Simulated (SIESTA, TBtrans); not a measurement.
# Transport through 13 atomic layers of CdS(001), S-terminated, between Ag(100) leads (relaxed at zero bias, lead layers held), part 3 of 3

Which level of theory is enough for the transmission of 13 atomic layers of CdS(001), S-terminated, between Ag(100) leads (relaxed at zero bias, lead layers held)? The current runs along the third cell vector; the first and last atoms are layers of the leads.

SIESTA 5.4.2 and TBtrans 5.4.2; PBE, numerical atomic orbitals (DZP), PseudoDojo norm-conserving files converted to PSML; other levels are named step by step (the session's first sound run).

So far, transmission at the Fermi level: step 5 (transmission at zero bias, case PBE, DZP, periodic) 0.00107. Also open channels of the lead: step 5 1.84.

## (6) The junction at zero bias, case basis SZP

This step: PBE, numerical atomic orbitals (SZP), PseudoDojo norm-conserving files converted to PSML; periodic run of the junction (SIESTA 5.4.2).

Changed here: basis SZP. A smaller basis is cheaper as a rule and a larger one more complete; the conductance shows what that is worth. The electrode was run again at this level first.

DEV.fdf

```
SystemLabel DEV
NumberOfAtoms 39
NumberOfSpecies 3
%block ChemicalSpeciesLabel
  1 47 Ag
  2 16 S
  3 48 Cd
%endblock ChemicalSpeciesLabel
LatticeConstant 1.0 Ang
%block LatticeVectors
  4.150000 0.000000 0.000000
  0.000000 4.150000 0.000000
  0.000000 0.000000 45.978184
%endblock LatticeVectors
AtomicCoordinatesFormat Ang
%block AtomicCoordinatesAndAtomicSpecies
  0.000000 0.000000 1.037500 1
  2.075000 2.075000 1.037500 1
  2.075000 0.000000 3.112500 1
  0.000000 2.075000 3.112500 1
  0.000000 0.000000 5.187500 1
  2.075000 2.075000 5.187500 1
  2.075000 0.000000 7.262500 1
  0.000000 2.075000 7.262500 1
  -0.000000 -0.000000 9.278655 1
  2.075000 2.075000 9.292298 1
  2.075000 0.000000 11.259896 1
  -0.000000 2.075000 11.460159 1
  0.000000 -0.000000 13.060535 2
  2.075000 0.000000 14.567877 3
  2.075000 2.075000 16.015482 2
  -0.000000 2.075000 17.489303 3
  0.000000 -0.000000 18.958757 2
  2.075000 0.000000 20.454812 3
  2.075000 2.075000 21.952181 2
  -0.000000 2.075000 23.449494 3
  -0.000000 -0.000000 24.945578 2
  2.075000 0.000000 26.414767 3
  2.075000 2.075000 27.888493 2
  -0.000000 2.075000 29.335083 3
  -0.000000 -0.000000 30.843268 2
  2.075000 -0.000000 32.443269 1
  0.000000 2.075000 32.644101 1
  -0.000000 -0.000000 34.630026 1
  2.075000 2.075000 34.616809 1
  2.075000 -0.000000 36.667395 1
  0.000000 2.075000 36.665504 1
  0.000000 0.000000 38.715684 1
  2.075000 2.075000 38.715684 1
  2.075000 0.000000 40.790684 1
  0.000000 2.075000 40.790684 1
  0.000000 0.000000 42.865684 1
  2.075000 2.075000 42.865684 1
  2.075000 0.000000 44.940684 1
  0.000000 2.075000 44.940684 1
%endblock AtomicCoordinatesAndAtomicSpecies
XC.Functional GGA
XC.Authors PBE
PAO.BasisSize SZP
PAO.EnergyShift 0.01 Ry
PAO.SplitNorm 0.15
Mesh.Cutoff 300 Ry
ElectronicTemperature 300 K
Spin non-polarized
MaxSCFIterations 200
SCF.MustConverge true
SCF.DM.Tolerance 0.0001
SCF.H.Tolerance 0.001 eV
SCF.Mixer.Method Pulay
SCF.Mixer.Weight 0.05
SCF.Mixer.History 10
WriteMullikenPop 1
%block kgrid.MonkhorstPack
  6 0 0 0.0
  0 6 0 0.0
  0 0 2 0.0
%endblock kgrid.MonkhorstPack
%block TS.Elecs
  Left
  Right
%endblock TS.Elecs
%block TS.Elec.Left
  HS ELEC.TSHS
  DM-init bulk
  chemical-potential Left
  semi-inf-direction -A3
  electrode-position 1
  bulk true
  Eta 0.0001 eV
  Out-of-core true
  tbt.Out-of-core false
%endblock TS.Elec.Left
%block TS.Elec.Right
  HS ELEC.TSHS
  DM-init bulk
  chemical-potential Right
  semi-inf-direction +A3
  electrode-position end -1
  bulk true
  Eta 0.0001 eV
  Out-of-core true
  tbt.Out-of-core false
%endblock TS.Elec.Right
%block TS.ChemPots
  Left
  Right
%endblock TS.ChemPots
%block TS.ChemPot.Left
  mu V/2
  contour.eq
    begin
      C-Left
      T-Left
    end
%endblock TS.ChemPot.Left
%block TS.Contour.C-Left
  part circle
  from -130.0 eV + V/2 to -10 kT + V/2
  points 40
  method g-legendre
%endblock TS.Contour.C-Left
%block TS.Contour.T-Left
  part tail
  from prev to inf
  points 10
  method g-fermi
%endblock TS.Contour.T-Left
%block TS.ChemPot.Right
  mu -V/2
  contour.eq
    begin
      C-Right
      T-Right
    end
%endblock TS.ChemPot.Right
%block TS.Contour.C-Right
  part circle
  from -130.0 eV - V/2 to -10 kT - V/2
  points 40
  method g-legendre
%endblock TS.Contour.C-Right
%block TS.Contour.T-Right
  part tail
  from prev to inf
  points 10
  method g-fermi
%endblock TS.Contour.T-Right
TS.Elecs.Neglect.Principal true
TS.Contours.Eq.Pole 2.5 eV
%block TS.Contours.nEq
  neq
%endblock TS.Contours.nEq
%block TS.Contour.nEq.neq
  part line
  from -|V|/2 - 5 kT to |V|/2 + 5 kT
  delta 0.02 eV
  method mid-rule
%endblock TS.Contour.nEq.neq
Diag.ParallelOverK true
SaveElectrostaticPotential true
DM.UseSaveDM true
SolutionMethod diagon
TS.HS.Save true
```

Launch:

```console
> OMP_NUM_THREADS=1 mpirun -n 4 siesta DEV.fdf > szp.scf0.out
```

What it wrote:

```text
[...]
initatomlists: Number of atoms, orbitals, and projectors:     39   479   702
siesta: k-grid: Number of k-points = 46
Attempting to read DM from file... Failed...
InitMesh: MESH = 48 x 48 x 480 = 1105920
[...]
iscf     Eharris(eV)        E_KS(eV)     FreeEng(eV)     dDmax    Ef(eV) dHmax(eV)
[...]
scf:   24  -140361.201533  -140361.201531  -140361.214796  0.000065 -2.486488  0.002827
   scf:   25  -140361.201533  -140361.201532  -140361.214797  0.000036 -2.486568  0.002818
   scf:   26  -140361.201534  -140361.201533  -140361.214798  0.000048 -2.486668  0.001741
   scf:   27  -140361.201533  -140361.201533  -140361.214798  0.000034 -2.486788  0.000967
[...]
SCF Convergence by DM+H criterion
max |DM_out - DM_in|         :     0.0000341593
max |H_out - H_in|      (eV) :     0.0009674846
SCF cycle converged after 27 iterations
siesta:         Total = -140361.201533
siesta:         Fermi =      -2.486788
Job completed
```

It took 3.4 min on 4 MPI ranks of Arm Neoverse V1, shared host; peak memory 1.2 GiB.

This step gave:

| Item | Value |
| --- | --- |
| free energy | -140361.2148 eV |
| Fermi energy | -2.487 eV |
| orbitals | 479 |
| lead step | -0.02470 eV |

Counted from each run's Fermi level, the end layer's on-site energies lie 0.025 eV from those of the bulk electrode, a small step on average.

## (7) T(E) at 0 V, case basis SZP

This step: PBE, numerical atomic orbitals (SZP), PseudoDojo norm-conserving files converted to PSML; Hamiltonian of the periodic cell between leads' self-energies (TBtrans 5.4.2).

TBT.fdf

```
TS.Voltage 0 eV
TBT.HS DEV.TSHS
%block TBT.k
  12 0 0 0.0
  0 12 0 0.0
  0 0 1 0.0
%endblock TBT.k
%block TBT.Contour.line
  from -1.02 eV to 1.02 eV
  delta 0.04 eV
  method mid-rule
%endblock TBT.Contour.line
TBT.T.Bulk true
TBT.DOS.Gf true
TBT.T.Eig 0
TBT.Elecs.Eta 0.0001 eV
%include DEV.fdf
```

Launch:

```console
> OMP_NUM_THREADS=1 mpirun -n 4 tbtrans TBT.fdf > szp.tbt0.out
```

What it wrote:

```text
[set-up: chosen lines alone; mixer, timer, moment and ruler lines and repeats of a warning are left out throughout]
                           *  WELCOME TO TBtrans  *
reinit: Reading from file TBT.fdf
reinit: System Label: DEV
tbt: Number of transport k-points = 74
tbt: Electronic temperature (reference)             =  300.0000 K
tbt: No applied bias
tbt:           >> Electrodes <<
tbt: >> Left
tbt:   Chemical shift                               =    0.000000 eV
tbt:   Electronic temperature                       =  300.000000 K
[...]
tbt:   Electronic temperature                       =  300.000000 K
tbt:   Electrode self-energy imaginary Eta          =  0.1000E-03 eV
ts:              >> TBtrans contour <<
 Left principal cell is perfect!
 Right principal cell is perfect!
Region (23): [A]-device
  [ 9 -- 31 ]
  [ 1 -- 8 ]
  [ 9 -- 14 ]
  [ 32 -- 39 ]
  [ 25 -- 31 ]
Region (5): [TRI] device region
tbt: [memory] sum of electrode and sparse: 7.298 MB
tbt: Estimated file size of DEV.TBT.nc: 6.948 MB
[...]
Currents (ensure entire Fermi function window):
Left -> Right, V [V] / I [A]:  0.00000     V /  0.00000     A
Left -> Right, V [V] / P [W]:  0.00000     V /  0.00000     W
```

Wall time 2.5 min (4 MPI ranks); peak memory 0.2 GiB.

Numbers from this step:

* transmission at the Fermi level: 3.27e-4
* conductance: 3.33e-4 G₀
* conductance per area: 1.50e11 S/m²
* thermopower: -19.57 μV/K

One spin. Transmission against energy, zero at the Fermi level:

| energy (eV) | transmission |
| --- | --- |
| -1.000 | 6.0e-4 |
| -0.960 | 5.0e-4 |
| -0.880 | 3.8e-4 |
| -0.840 | 3.4e-4 |
| -0.800 | 3.1e-4 |
| -0.720 | 2.6e-4 |
| -0.680 | 2.4e-4 |
| -0.640 | 2.3e-4 |
| -0.560 | 2.1e-4 |
| -0.520 | 2.0e-4 |
| -0.440 | 2.0e-4 |
| -0.400 | 2.0e-4 |
| -0.360 | 2.0e-4 |
| -0.280 | 2.1e-4 |
| -0.240 | 2.1e-4 |
| -0.200 | 2.2e-4 |
| -0.120 | 2.5e-4 |
| -0.080 | 2.7e-4 |
| -0.040 | 3.0e-4 |
| 0.000 | 3.3e-4 |
| 0.040 | 3.6e-4 |
| 0.080 | 4.1e-4 |
| 0.120 | 4.7e-4 |
| 0.200 | 6.4e-4 |
| 0.240 | 7.7e-4 |
| 0.280 | 9.4e-4 |
| 0.360 | 0.00147 |
| 0.400 | 0.00190 |
| 0.440 | 0.00251 |
| 0.520 | 0.00459 |
| 0.560 | 0.00618 |
| 0.640 | 0.00978 |
| 0.680 | 0.0114 |
| 0.720 | 0.0136 |
| 0.800 | 0.0244 |
| 0.840 | 0.0313 |
| 0.880 | 0.0325 |
| 0.960 | 0.0278 |
| 1.000 | 0.0318 |

The conductance is 3.3e-4 G0, 0.30 times that of the case PBE, DZP, periodic. The thermopower is negative, since T(E) rises through the Fermi level. A single transverse k-point gives 70 % of T at the Fermi level, so the value hangs on the mesh. Per area that is a resistance of 6.68 Ω µm².

## (8) The ladder of levels

This step: transmission of one junction over levels of basis, functional and code, with cost (SIESTA post-processed).

The levels are set side by side. They share one geometry, unless a row names other leads, so they differ by the settings that each row names.

Times from shared hosts. Ladder, by row:

| level | program | T at E_F, sum over listed spins | conductance (G0) | r.m.s. of T(E) from the first row | core-minutes, all zero-bias steps |
| --- | --- | --- | --- | --- | --- |
| PBE, DZP, periodic | TBtrans | 0.001069 | 0.001106 | 0 | 58.86 |
| basis SZP | TBtrans | 3.27e-4 | 3.33e-4 | 0.008314 | 24.1 |

1e-10 stands for smaller values and for energies where a level's lead has no channel. The transmission by energy, zero at the Fermi level:

| energy (eV) | PBE, DZP, periodic | basis SZP |
| --- | --- | --- |
| -1.000 | 0.00103 | 6.0e-4 |
| -0.920 | 7.8e-4 | 4.4e-4 |
| -0.800 | 5.5e-4 | 3.1e-4 |
| -0.720 | 4.8e-4 | 2.6e-4 |
| -0.600 | 4.2e-4 | 2.2e-4 |
| -0.520 | 4.0e-4 | 2.0e-4 |
| -0.440 | 4.1e-4 | 2.0e-4 |
| -0.320 | 4.5e-4 | 2.0e-4 |
| -0.240 | 5.2e-4 | 2.1e-4 |
| -0.160 | 6.2e-4 | 2.4e-4 |
| -0.040 | 9.1e-4 | 3.0e-4 |
| 0.000 | 0.00107 | 3.3e-4 |
| 0.040 | 0.00128 | 3.6e-4 |
| 0.160 | 0.00242 | 5.5e-4 |
| 0.240 | 0.00404 | 7.7e-4 |
| 0.320 | 0.00680 | 0.00116 |
| 0.440 | 0.0118 | 0.00251 |
| 0.520 | 0.0181 | 0.00459 |
| 0.600 | 0.0310 | 0.00802 |
| 0.720 | 0.0300 | 0.0136 |
| 0.800 | 0.0410 | 0.0244 |
| 0.840 | 0.0450 | 0.0313 |
| 0.920 | 0.0343 | 0.0294 |
| 1.000 | 0.0389 | 0.0318 |

## (9) Summary of results

* conductance, PBE, DZP, periodic: 0.00111 G₀
* conductance, basis SZP: 3.3e-4 G₀
* largest force component left on a free atom in the relaxation shown, at its settings: 0.0934 eV/Å

What this shows: The conductance is 0.00111 G0 by PBE, DZP, periodic and spans 3.3e-4 (basis SZP) to 0.00111 G0 (PBE, DZP, periodic) over the 2 levels of the ladder counted here; side tests aren't counted. So the choice decides the result. In the case PBE, DZP, periodic the junction passes 0.060 % of what the lead's channels allow, which is tunnelling. Among rungs that give a conductance the cost spans 24 to 59 core-minutes on shared hosts, where costs within about 30 % count as alike and the number of cycles enters too; no other level comes within 10 % of the conductance by PBE, DZP, periodic. The transverse mesh and the energy step were not refined, so the conductance is not shown to be converged. The barrier is strained to the lead's lattice, with one termination and registry; semilocal functionals give it too small a gap. Of the session's 8 records, 1 is not shown: repeated electrode runs and relaxations, cycles of the same form as earlier ones, some side tests of settings, or summaries that rest on unsound runs.

[Logs are printed without paths, hosts, clocks, repeated set-up lines and the standing remarks that a program may print on its own settings, such as how far it seeks lower states.]

[Hosts, paths, dates, database ids (printed as entryN), source tags and the programs' standing remarks are cut or masked in the printed files.]

[The hand estimate by Mott's formula is printed only where it lies within 25 % of the full integral.]
